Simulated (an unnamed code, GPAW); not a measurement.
# Cutoff, mesh and smearing for a 12-layer slab of Ta(111), part 2 of 3

How do cutoff, mesh, smearing and the dipole layer change the work function of a 12-layer slab of Ta(111)?

GPAW 26.7.0 and the unnamed code; unnamed-code plane waves; slab in vacuum with a dipole correction, relaxation; PAW set soft_1 (the session's first sound run).

So far, upper work function (eV): step 2 (relaxing the atoms) 3.85.

**3. The slab's potential**

The work function is the vacuum plateau of the electrostatic potential less the Fermi level; a dipole layer lets the two faces have plateaus of their own.

This step: GPAW, PAW setups; slab in vacuum (GPAW 26.7.0).

File run.py:

```python
import json
import numpy as np
from ase import Atoms
from gpaw import GPAW, PW

slab = Atoms(
    ['Ta', 'Ta', 'Ta', 'Ta', 'Ta', 'Ta', 'Ta', 'Ta', 'Ta', 'Ta', 'Ta', 'Ta'],
    positions=[
        [2.34052, 1.35130, 9.00000],
        [4.68105, 2.70260, 9.95551],
        [0.00000, 0.00000, 10.91103],
        [2.34052, 1.35130, 11.86654],
        [4.68105, 2.70260, 12.82206],
        [-0.00000, 0.00000, 13.76283],
        [2.34052, 1.35130, 14.77363],
        [4.68105, 2.70260, 15.69769],
        [-0.00000, 0.00000, 16.60051],
        [2.34052, 1.35130, 17.72315],
        [4.68105, 2.70260, 18.50644],
        [-0.00000, 0.00000, 19.23916]],
    cell=[[4.68105, 0.0, 0.0], [2.34052, 4.05391, 0.0], [0.0, 0.0, 28.51066]],
    pbc=[True, True, False])

slab.calc = GPAW(mode=PW(400), xc='PBE', kpts={'size': (8, 8, 1), 'gamma': True},
                 occupations={'name': 'fermi-dirac', 'width': 0.1}, nbands='160%',
                 convergence={'density': 1e-05}, maxiter=200,
                 poissonsolver={'dipolelayer': 'xy'},
                 symmetry={'tolerance': 1e-3}, txt='slab.txt')
result = {}
energy = slab.get_potential_energy()
fermi = slab.calc.get_fermi_level()
v = slab.calc.get_electrostatic_potential().mean((0, 1)) - fermi
n = slab.calc.get_pseudo_density().mean((0, 1))
L = slab.cell[2, 2]
z = np.arange(len(v)) * L / len(v)
low, high = slab.positions[:, 2].min(), slab.positions[:, 2].max()
below, above = np.interp([low - 6.8, high + 6.8], z, v)
slopes = [np.interp(x, z, np.gradient(v, z)) for x in (low - 6.8, high + 6.8)]
eps = np.array([[slab.calc.get_eigenvalues(k, s) for k in range(len(slab.calc.get_ibz_k_points()))]
                for s in range(slab.calc.get_number_of_spins())]) - fermi
top, bottom = eps[eps < 0].max(), eps[eps > 0].min()
dipole = slab.get_dipole_moment()[2]
print(f'energy {energy:.4f} eV, Fermi level {fermi:.4f} eV, dipole {dipole:.5f} e A')
print(f'potential 6.8 A off the faces, from the Fermi level: lower {below:.4f} eV, upper {above:.4f} eV')
print(f'slope of the potential there: lower {slopes[0]:.5f}, upper {slopes[1]:.5f} eV/A')
print(f'nearest levels on the mesh: {top:.4f} and {bottom:.4f} eV')
print('magnetic moment', round(slab.get_magnetic_moment(), 3))
result.update(energy=energy, fermi=fermi, dipole=dipole, below=below, above=above, slopes=slopes, edges=[top, bottom],
              z=z.tolist(), v=v.tolist(), n=n.tolist(), positions=slab.positions.tolist(),
              forces=slab.get_forces(apply_constraint=False).tolist(), moments=slab.get_magnetic_moments().tolist())
json.dump(result, open('result.json', 'w'))
```

Command:

```console
$ OMP_NUM_THREADS=1 OPENBLAS_NUM_THREADS=1 python run.py
```

Output:

```text
energy -111.4166 eV, Fermi level 2.6316 eV, dipole -0.03343 e A
potential 6.8 A off the faces, from the Fermi level: lower 3.5254 eV, upper 3.8412 eV
slope of the potential there: lower -0.00002, upper 0.00001 eV/A
nearest levels on the mesh: -0.0032 and 0.0120 eV
magnetic moment 0.0
```

Numbers from this step:

| Property | Result |
| --- | --- |
| dipole along the normal | -0.03343 e·Å |
| levels nearest the Fermi level on the mesh | -0.003172, 0.01200 eV from the Fermi level |
| upper work function | 3.841 eV |
| lower work function | 3.525 eV |

Table of electrostatic potential energy of an electron (without an applied field's), less the Fermi level, planar mean by z:

z (Å), electrostatic potential energy of an electron (without an applied field's), less the Fermi level, planar mean (eV) and a bar from the least value:
```
        0        3.7 ##############################
        1        3.5 #############################
        2        3.5 #############################
        3        3.5 #############################
        4        3.5 #############################
        5        3.5 #############################
        6        3.5 #############################
        7        3.2 #############################
        8        1.0 #########################
        9      -10.6 ######
       10      -12.3 ####
       11      -12.3 ####
       12      -12.1 ####
       13      -12.1 ####
       14      -11.3 #####
       15      -12.0 ####
       16      -12.2 ####
       17       -9.5 ########
       18      -14.0 #
       19      -14.4 
       20       -1.0 ######################
       21        3.3 #############################
       22        3.8 ##############################
       23        3.8 ##############################
       24        3.8 ##############################
       25        3.8 ##############################
       26        3.8 ##############################
       27        3.8 ##############################
       28        3.8 ##############################
```

The pseudo valence density, planar mean oscillates, so the rows of the table below give means over windows of 1 Å about each position, cut where the curve ends. Its maxima inside the range that stand out by 2 % of the span (Å: e/Å³): 9.1: 0.714, 9.9: 0.800, 11.0: 0.793, 11.8: 0.805, 12.9: 0.802, 13.7: 0.797, 14.8: 0.804, 15.6: 0.813, 16.5: 0.775, 17.7: 0.841, 18.6: 0.898. Its minima: 9.5: 0.600, 10.3: 0.645, 11.4: 0.626, 12.2: 0.646, 13.3: 0.636, 14.4: 0.604, 15.2: 0.656, 16.3: 0.683, 17.1: 0.525, 18.2: 0.806.

The pseudo valence density, planar mean by z; means over each step:

```csv
z (Å),"pseudo valence density, planar mean (e/Å³)"
4,1.4e-5
5,1.2e-4
6,0.00105
7,0.00946
8,0.108
9,0.587
10,0.708
11,0.714
12,0.716
13,0.719
14,0.696
15,0.727
16,0.741
17,0.647
18,0.822
19,0.788
20,0.216
21,0.0175
22,0.00192
23,2.1e-4
24,2.2e-5
```

Force by atom:

```csv
atom,x (eV/Å),y (eV/Å),z (eV/Å),size
Ta1,0.00,0.00,1.97,1.97
Ta2,0.00,0.00,0.15,0.15
Ta3,0.00,0.00,-1.42,1.42
Ta4,0.00,0.00,-0.57,0.57
Ta5,0.00,0.00,-0.17,0.17
Ta6,0.00,0.00,-0.02,0.02
Ta7,0.00,0.00,0.01,0.01
Ta8,0.00,0.00,-0.01,0.01
Ta9,0.00,0.00,-0.02,0.02
Ta10,0.00,0.00,0.01,0.01
Ta11,0.00,0.00,0.00,0.00
Ta12,0.00,0.00,0.06,0.06
```

The potential is flat to 1.8e-5 eV/Å where it is read, so the vacuum is wide enough. The geometry is the other program's minimum; here the largest force on a free atom is 0.064 eV/Å.

**4. Cutoff 200**

The cutoff limits how sharply the smooth valence waves can vary, which tells mostly near the atoms.

run.py: that of step 3 with these lines changed.

```diff
@@ -23,3 +23,3 @@
 
-slab.calc = GPAW(mode=PW(400), xc='PBE', kpts={'size': (8, 8, 1), 'gamma': True},
+slab.calc = GPAW(mode=PW(200), xc='PBE', kpts={'size': (8, 8, 1), 'gamma': True},
                  occupations={'name': 'fermi-dirac', 'width': 0.1}, nbands='160%',
```

Output:

```text
energy -106.6252 eV, Fermi level 2.6420 eV, dipole -0.03336 e A
potential 6.8 A off the faces, from the Fermi level: lower 3.5392 eV, upper 3.8542 eV
slope of the potential there: lower -0.00035, upper 0.00046 eV/A
nearest levels on the mesh: -0.0037 and 0.0147 eV
magnetic moment 0.0
```

The run finished. A setting was moved off its sound value on purpose, so it serves as a test and not as the result.

The fault put into the input: a cutoff under that of the base run: the energy of the cell lies 4.8 eV from the base value (ecut = 200).

Side by side:

```csv
quantity,this run,sound run,difference
dipole along the normal (e·Å),-0.033359,-0.033433,7.4e-5
upper work function (eV),3.8542,3.8412,0.0131
lower work function (eV),3.5392,3.5254,0.0137
```

**5. Cutoff 300**

The cutoff limits how sharply the smooth valence waves can vary, which tells mostly near the atoms.

run.py: that of step 4 with these lines changed.

```diff
@@ -23,3 +23,3 @@
 
-slab.calc = GPAW(mode=PW(200), xc='PBE', kpts={'size': (8, 8, 1), 'gamma': True},
+slab.calc = GPAW(mode=PW(300), xc='PBE', kpts={'size': (8, 8, 1), 'gamma': True},
                  occupations={'name': 'fermi-dirac', 'width': 0.1}, nbands='160%',
```

Output:

```text
energy -110.6906 eV, Fermi level 2.6341 eV, dipole -0.03348 e A
potential 6.8 A off the faces, from the Fermi level: lower 3.5283 eV, upper 3.8441 eV
slope of the potential there: lower -0.00013, upper 0.00006 eV/A
nearest levels on the mesh: -0.0042 and 0.0135 eV
magnetic moment 0.0
```

The run finished. A setting was moved off its sound value on purpose, so it serves as a test and not as the result.

The fault put into the input: a cutoff under that of the base run: the energy of the cell lies 0.73 eV from the base value (ecut = 300).

The two runs compared:

```csv
quantity,this run,sound run,difference
dipole along the normal (e·Å),-0.033476,-0.033433,-4.3e-5
upper work function (eV),3.8441,3.8412,0.00293
lower work function (eV),3.5283,3.5254,0.00286
```

**6. Cutoff 700: ecut = 700**

The cutoff limits how sharply the smooth valence waves can vary, which tells mostly near the atoms.

run.py: that of step 5 with these lines changed.

```diff
@@ -23,3 +23,3 @@
 
-slab.calc = GPAW(mode=PW(300), xc='PBE', kpts={'size': (8, 8, 1), 'gamma': True},
+slab.calc = GPAW(mode=PW(700), xc='PBE', kpts={'size': (8, 8, 1), 'gamma': True},
                  occupations={'name': 'fermi-dirac', 'width': 0.1}, nbands='160%',
```

Output:

```text
energy -111.5248 eV, Fermi level 2.6316 eV, dipole -0.03342 e A
potential 6.8 A off the faces, from the Fermi level: lower 3.5254 eV, upper 3.8411 eV
slope of the potential there: lower -0.00001, upper 0.00001 eV/A
nearest levels on the mesh: -0.0032 and 0.0122 eV
magnetic moment 0.0
```

This step gave:

```
dipole along the normal                    : -0.03342 e·Å
levels nearest the Fermi level on the mesh : -0.003222, 0.01216 eV from the Fermi level
```

Table of electrostatic potential energy of an electron (without an applied field's), less the Fermi level, planar mean by z:

```csv
z (Å),"electrostatic potential energy of an electron (without an applied field's), less the Fermi level, planar mean (eV)"
0,3.68
1,3.53
2,3.53
3,3.53
4,3.52
5,3.52
6,3.49
7,3.24
8,0.987
9,-10.6
10,-12.3
11,-12.3
12,-12.1
13,-12.1
14,-11.3
15,-12.0
16,-12.2
17,-9.49
18,-14.0
19,-14.4
20,-0.966
21,3.33
22,3.79
23,3.84
24,3.84
25,3.84
26,3.84
27,3.84
28,3.84
```

The pseudo valence density, planar mean oscillates, so the rows of the table below give means over windows of 1 Å about each position, cut where the curve ends. Its maxima inside the range that stand out by 2 % of the span (Å: e/Å³): 9.1: 0.705, 9.9: 0.801, 10.9: 0.804, 11.9: 0.807, 12.9: 0.805, 13.7: 0.790, 14.8: 0.802, 15.6: 0.815, 16.6: 0.790, 17.8: 0.844, 18.6: 0.900. Its minima: 9.4: 0.595, 10.4: 0.633, 11.4: 0.626, 12.4: 0.632, 13.4: 0.644, 14.3: 0.596, 15.2: 0.667, 16.1: 0.665, 17.1: 0.526, 18.1: 0.798.

The pseudo valence density, planar mean by z; means over each step:

```csv
z (Å),"pseudo valence density, planar mean (e/Å³)"
4,1.3e-5
5,1.2e-4
6,0.00103
7,0.00915
8,0.105
9,0.590
10,0.708
11,0.713
12,0.716
13,0.720
14,0.693
15,0.728
16,0.743
17,0.646
18,0.823
19,0.793
20,0.213
21,0.0175
22,0.00188
23,2.0e-4
24,2.2e-5
```

Force by atom:

```csv
atom,x (eV/Å),y (eV/Å),z (eV/Å),size
Ta1,0.00,0.00,1.97,1.97
Ta2,0.00,0.00,0.15,0.15
Ta3,0.00,0.00,-1.42,1.42
Ta4,0.00,0.00,-0.57,0.57
Ta5,0.00,0.00,-0.17,0.17
Ta6,0.00,0.00,-0.02,0.02
Ta7,0.00,0.00,0.01,0.01
Ta8,0.00,0.00,-0.01,0.01
Ta9,0.00,0.00,-0.01,0.01
Ta10,0.00,0.00,0.01,0.01
Ta11,0.00,0.00,-0.01,0.01
Ta12,0.00,0.00,0.06,0.06
```

The upper face's work function is 3.841 eV, against 3.841 eV in the first plane-wave PBE run at this geometry.

**7. K mesh 3×3**

The mesh in the plane samples the bands: a metal's Fermi level needs it dense, and band edges must lie on it.

run.py: that of step 6 with these lines changed.

```diff
@@ -23,3 +23,3 @@
 
-slab.calc = GPAW(mode=PW(700), xc='PBE', kpts={'size': (8, 8, 1), 'gamma': True},
+slab.calc = GPAW(mode=PW(400), xc='PBE', kpts={'size': (3, 3, 1), 'gamma': True},
                  occupations={'name': 'fermi-dirac', 'width': 0.1}, nbands='160%',
```

Output:

```text
energy -111.2834 eV, Fermi level 2.6285 eV, dipole -0.03512 e A
potential 6.8 A off the faces, from the Fermi level: lower 3.5654 eV, upper 3.8971 eV
slope of the potential there: lower -0.00002, upper 0.00001 eV/A
nearest levels on the mesh: -0.0251 and 0.0207 eV
magnetic moment 0.0
```

The run finished with changed settings (kpts = [3, 3]); it serves as a test.

The two runs compared:

```csv
quantity,this run,sound run,difference
dipole along the normal (e·Å),-0.035116,-0.033433,-0.00168
upper work function (eV),3.8971,3.8412,0.0560
lower work function (eV),3.5654,3.5254,0.0399
```

One result that differs is the upper work function, 3.90 eV against 3.84 eV.

**8. K mesh 5×5**

The mesh in the plane samples the bands: a metal's Fermi level needs it dense, and band edges must lie on it.

run.py: that of step 7 with these lines changed.

```diff
@@ -23,3 +23,3 @@
 
-slab.calc = GPAW(mode=PW(400), xc='PBE', kpts={'size': (3, 3, 1), 'gamma': True},
+slab.calc = GPAW(mode=PW(400), xc='PBE', kpts={'size': (5, 5, 1), 'gamma': True},
                  occupations={'name': 'fermi-dirac', 'width': 0.1}, nbands='160%',
```

Output:

```text
energy -111.3972 eV, Fermi level 2.6329 eV, dipole -0.03420 e A
potential 6.8 A off the faces, from the Fermi level: lower 3.5180 eV, upper 3.8411 eV
slope of the potential there: lower -0.00002, upper 0.00001 eV/A
nearest levels on the mesh: -0.0142 and 0.0196 eV
magnetic moment 0.0
```

The run finished with changed settings (kpts = [5, 5]); it serves as a test.

The two runs compared:

```csv
quantity,this run,sound run,difference
dipole along the normal (e·Å),-0.034203,-0.033433,-7.7e-4
upper work function (eV),3.8411,3.8412,-4.3e-5
lower work function (eV),3.5180,3.5254,-0.00739
```

**9. K mesh 12×12: kpts = [12, 12]**

The mesh in the plane samples the bands: a metal's Fermi level needs it dense, and band edges must lie on it.

run.py: that of step 8 with these lines changed.

```diff
@@ -23,3 +23,3 @@
 
-slab.calc = GPAW(mode=PW(400), xc='PBE', kpts={'size': (5, 5, 1), 'gamma': True},
+slab.calc = GPAW(mode=PW(400), xc='PBE', kpts={'size': (12, 12, 1), 'gamma': True},
                  occupations={'name': 'fermi-dirac', 'width': 0.1}, nbands='160%',
```

Output:

```text
energy -111.4054 eV, Fermi level 2.6315 eV, dipole -0.03322 e A
potential 6.8 A off the faces, from the Fermi level: lower 3.5261 eV, upper 3.8398 eV
slope of the potential there: lower -0.00002, upper 0.00001 eV/A
nearest levels on the mesh: -0.0004 and 0.0189 eV
magnetic moment 0.0
```

This step gave:

* dipole along the normal: -0.03322 e·Å
* levels nearest the Fermi level on the mesh: -4.48e-4, 0.01886 eV from the Fermi level
* upper work function: 3.840 eV
* lower work function: 3.526 eV

Table of electrostatic potential energy of an electron (without an applied field's), less the Fermi level, planar mean by z:

```csv
z (Å),"electrostatic potential energy of an electron (without an applied field's), less the Fermi level, planar mean (eV)"
0,3.68
1,3.53
2,3.53
3,3.53
4,3.53
5,3.52
6,3.49
7,3.24
8,0.984
9,-10.5
10,-12.3
11,-12.3
12,-12.1
13,-12.1
14,-11.3
15,-12.0
16,-12.2
17,-9.47
18,-14.0
19,-14.4
20,-0.980
21,3.32
22,3.78
23,3.83
24,3.84
25,3.84
26,3.84
27,3.84
28,3.84
```

The upper face's work function is 3.840 eV, against 3.841 eV in the first plane-wave PBE run at this geometry.

**10. Scheme Methfessel-Paxton of order 0 (Gaussian), smearing 0.1**

Smearing changes the occupations near the Fermi level, and with them the level itself. Smearing helps the SCF of a metal converge, but it blurs occupations at band edges near the Fermi level.

run.py: that of step 9 with these lines changed.

```diff
@@ -23,4 +23,4 @@
 
-slab.calc = GPAW(mode=PW(400), xc='PBE', kpts={'size': (12, 12, 1), 'gamma': True},
-                 occupations={'name': 'fermi-dirac', 'width': 0.1}, nbands='160%',
+slab.calc = GPAW(mode=PW(400), xc='PBE', kpts={'size': (8, 8, 1), 'gamma': True},
+                 occupations={'name': 'methfessel-paxton', 'width': 0.1}, nbands='160%',
                  convergence={'density': 1e-05}, maxiter=200,
```

Output:

```text
energy -111.4136 eV, Fermi level 2.6402 eV, dipole -0.03515 e A
potential 6.8 A off the faces, from the Fermi level: lower 3.4931 eV, upper 3.8252 eV
slope of the potential there: lower -0.00002, upper 0.00001 eV/A
nearest levels on the mesh: -0.0043 and 0.0002 eV
magnetic moment 0.0
```

This step gave:

- dipole along the normal: -0.03515 e·Å
- levels nearest the Fermi level on the mesh: -0.004289, 1.62e-4 eV from the Fermi level
- upper work function: 3.825 eV
- lower work function: 3.493 eV

[end of part 2 of 3]

[Logs are printed without paths, hosts, clocks, repeated set-up lines and the standing remarks that a program may print on its own settings, such as how far it seeks lower states.]

[Hosts, paths, dates, database ids (printed as entryN), source tags and the programs' standing remarks are cut or masked in the printed files.]
